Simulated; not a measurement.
# SiC/HfB2: a contact from a semiconductor to a metal, part 5 of 5

Is SiC/HfB2 a contact for electrons or for holes? The semiconductor is SiC zinc blende(111), undoped, with its far face capped by hydrogen, and the metal is HfB2 AlB2(0001), in direct contact. After relaxation the nearest pair at the metal is B–Si at 2.68 Å, at a slant, too long for a bond. The common net has a side of 3.097 Å, which strains the semiconductor by +0.0 % and the metal by -1.7 %, against typed lattice constants near PBE's. The first steps treat the bulk crystals alone.

PBE DFT, plane waves, PAW files (the session's first sound run).

So far. Step 6 (The contact's transmission, atomic planes in the …): The semiconductor's channels close between -1.20 and +0.20 eV. In the worse lead the potential repeats within 70 meV, which the program flags as too much for a lead, so the metal lead, which has this step, is on the short side. At one or more of this run's solves the program warned of density in the dipole ramp over its bound, where dipole, forces and levels can be off.

### 7. The first cell with another functional (continued)

Level of this step: PBEsol DFT, plane waves, PAW files; ballistic transmission by layer matching between semi-infinite leads.

Projected DOS an atom over height of the atomic layer and energy from the Fermi level. Layers: H C Si C Si C Si C Si C Si C Si C Si C Si C Si C Si B2 Hf B2 Hf B2 Hf B2 Hf B2 Hf B2 Hf; projections on atoms miss part of the total, and the computed bands can run out at the top of the range; a column is the mean of 3 neighbouring layers, the last of those left over.

Ten even steps from '_' (0.00 states/eV) to '@' (0.94 states/eV), each cell a mean:
```
::::--::------++%%**@@
::::--::--::--==%%==**
::--==----::::--**==**
::..::..::..::--**==##
............::==**--%%
__..........::--++--**
____________..::++--++
____________..::==--++
____________::::::..--
____________::....__++
______________....__##
______________::::..--
....__..__....----::--
::--::--::--::====::**
::++==++--++--==++--**
--**==**==**--==**++++
--**==**==**==++++++==
--**++**==**==++****++
--**==++++**==========
--++--====++==----==--
------==--==--------::
==--------==--::::::::
```
Columns: height of the atomic layer (Å) from 7.94 to 51.2 (not evenly spaced); rows upwards: energy from the Fermi level (eV) from -6 to 5.

The semiconductor's channels close between -1.10 and +0.20 eV. In the worse lead the potential repeats within 67 meV, which the program flags as too much for a lead, so the metal lead, which has this step, is on the short side. At one or more of this run's solves the program warned of density in the dipole ramp over its bound, where dipole, forces and levels can be off.

### 8. The same cell, other settings

This step: PBE DFT, plane waves, PAW files; ballistic transmission by layer matching between semi-infinite leads; changed: ENCUT = 60.

The setting was drawn as a possible misstep, on purpose. Where the input is shown as a difference, that is against the step before, not the twin.

Contents of input.yaml:

```yaml
crystal:
  lattice:
    - [3.097, 0.0, 0.0]
    - [-1.5485, 2.6820806755, 0.0]
    - [0.0, 0.0, 59.9399830456]
  atoms:
    - { symbol: C, position: [0.66666667, 0.33333333, 0.1351351734] }
    - { symbol: Si, position: [0.0, 0.0, 0.1456808776] }
    - { symbol: C, position: [0.0, 0.0, 0.1773219125] }
    - { symbol: Si, position: [0.33333333, 0.66666667, 0.1878676168] }
    - { symbol: C, position: [0.33333333, 0.66666667, 0.2195086517] }
    - { symbol: Si, position: [0.66666667, 0.33333333, 0.230054356] }
    - { symbol: C, position: [0.66666667, 0.33333333, 0.2616953909] }
    - { symbol: Si, position: [0.0, 0.0, 0.2722410951] }
    - { symbol: C, position: [0.0, 0.0, 0.3038821301] }
    - { symbol: Si, position: [0.33333333, 0.66666667, 0.3144278343] }
    - { symbol: C, position: [0.33333333, 0.66666667, 0.3460688692] }
    - { symbol: Si, position: [0.66666667, 0.33333333, 0.3566145735] }
    - { symbol: C, position: [0.66666667, 0.33333333, 0.3882507052] }
    - { symbol: Si, position: [0.0, 0.0, 0.398796074] }
    - { symbol: C, position: [0.0, 0.0, 0.4304413819] }
    - { symbol: Si, position: [0.33333333, 0.66666667, 0.4409706839] }
    - { symbol: C, position: [0.33333333, 0.66666667, 0.4726331987] }
    - { symbol: Si, position: [0.66666667, 0.33333333, 0.4831516377] }
    - { symbol: C, position: [0.66666667, 0.33333333, 0.5149702205] }
    - { symbol: Si, position: [0.0, 0.0, 0.5265713175] }
    - { symbol: B, position: [0.33333333, 0.66666667, 0.5599285194] }
    - { symbol: B, position: [0.66666667, 0.33333333, 0.5612731001] }
    - { symbol: Hf, position: [0.0, 0.0, 0.5897449632] }
    - { symbol: B, position: [0.33333333, 0.66666667, 0.6192088058] }
    - { symbol: B, position: [0.66666667, 0.33333333, 0.6192088058] }
    - { symbol: Hf, position: [0.0, 0.0, 0.6485429959] }
    - { symbol: B, position: [0.33333333, 0.66666667, 0.677877186] }
    - { symbol: B, position: [0.66666667, 0.33333333, 0.677877186] }
    - { symbol: Hf, position: [0.0, 0.0, 0.7072113761] }
    - { symbol: B, position: [0.33333333, 0.66666667, 0.7365455662] }
    - { symbol: B, position: [0.66666667, 0.33333333, 0.7365455662] }
    - { symbol: Hf, position: [0.0, 0.0, 0.7658797564] }
    - { symbol: B, position: [0.33333333, 0.66666667, 0.7952139465] }
    - { symbol: B, position: [0.66666667, 0.33333333, 0.7952139465] }
    - { symbol: Hf, position: [0.0, 0.0, 0.8245481366] }
    - { symbol: B, position: [0.33333333, 0.66666667, 0.8538823267] }
    - { symbol: B, position: [0.66666667, 0.33333333, 0.8538823267] }
    - { symbol: Hf, position: [0.0, 0.0, 0.8832165169] }
    - { symbol: H, position: [0.66666667, 0.33333333, 0.1167834831] }
kpoints:
  mp_grid: { grid: [12, 12, 1] }
scf:
  occupations: { method: fermi_dirac, width: 0.1 }
  max_iter: 150
hamiltonian:
  xc: pbe
efield:
  axis: 3
  dipole_correction: true
output:
  transmission:
    kmesh: [18, 18]
    e_range: [-2.5, 2.5]
    de: 0.05
    leads: [[5, 7], [29, 32]]
  dos: { projected: true, e_range: [-6, 5], de: 0.05 }
  write_potential: true
  write_density: true
  volumetric_format: npy
ENCUT: 60
```

Started as:

```bash
$ dft run input.yaml --threads 4 --pin off --max-ram 16384MiB --backend cpu --events-out ev --progress --plain --runs-dir out
```

Numbers of over 12 decimals in the logs are rounded to 6 here.

Output:

```text
Error: YAML parse error: error: line 66 column 1: unknown field `ENCUT`, expected one of crystal, accuracy, basis, kpoints, hamiltonian, magnetization, projection, total_charge, correlation, batch, efield, external_charges, scf, relax, neb, saddle, md, ramp, phonons, dielectric, real_time, elastic, magnetic_configurations, gw, evaluate, workflow, output, checkpoint, execution
  --> <input>:66:1
   |
64 |   write_density: true
65 |   volumetric_format: npy
66 | ENCUT: 60
   | ^ unknown field `ENCUT`, expected one of crystal, accuracy, basis, kpoints, hamiltonian, magnetization, projection, total_charge, correlation, batch, efield, external_charges, scf, relax, neb, saddle, md, ramp, phonons, dielectric, real_time, elastic, magnetic_configurations, gw, evaluate, workflow, output, checkpoint, execution
```

The job ended after 0.02 s (4 threads of Arm Neoverse V2, shared host; peak memory 0.023 GiB).

The program refused the input before any cycle.

The program's message: “Error: YAML parse error: error: line 66 column 1: unknown field `ENCUT`, expected one of crystal, accuracy, basis, kpoints, hamiltonian, magnetization, projection, total_charge, correlation, batch, ef …”

The change that led to it: ENCUT = 60.

### 9. Summary of results

```yaml
valence_edge_of_the_semiconductor_lead_against_the_fermi_level_6_planes: -1.20 eV
conduction_edge_of_the_semiconductor_lead_against_the_fermi_level_6_planes: +0.25 eV
valence_edge_of_the_semiconductor_lead_against_the_fermi_level_10_planes: -1.20 eV
conduction_edge_of_the_semiconductor_lead_against_the_fermi_level_10_planes: +0.20 eV
valence_edge_of_the_semiconductor_lead_against_the_fermi_level_pbesol: -1.10 eV
conduction_edge_of_the_semiconductor_lead_against_the_fermi_level_pbesol: +0.20 eV
```

What this shows: The metal's Fermi level lies in the gap of the semiconductor, 0.25 eV under the first conduction channel and 1.20 eV over the last valence one, as read in the lead, away from the contact; bands can bend on the way there. The edges are read from the typed mesh and energy grid, to 0.05 eV at best. Adding 4 atomic planes to the layer under the metal moves the conduction edge by -0.05 eV, about one grid step or less. PBEsol moves the edges to -1.10 and +0.20 eV, 1.30 eV apart on the grid against 1.45 eV. The semiconductor is undoped and only a few nanometres thick, with its far face capped by hydrogen. A semilocal functional narrows gaps, and the two barriers add up to the gap, so their sum is too small. No spin-orbit coupling, phonons, disorder or image charges enter; the interfaces are ordered, one cell wide and lattice-matched by strain. Semilocal gaps are too small, which can bring a band edge of the barrier nearer to the Fermi level than it is.

[Logs are printed without paths, hosts, clocks, repeated set-up lines and the standing remarks that a program may print on its own settings, such as how far it seeks lower states.]

[Hosts, paths, dates, database ids (printed as entryN), source tags and the programs' standing remarks are cut or masked in the printed files.]
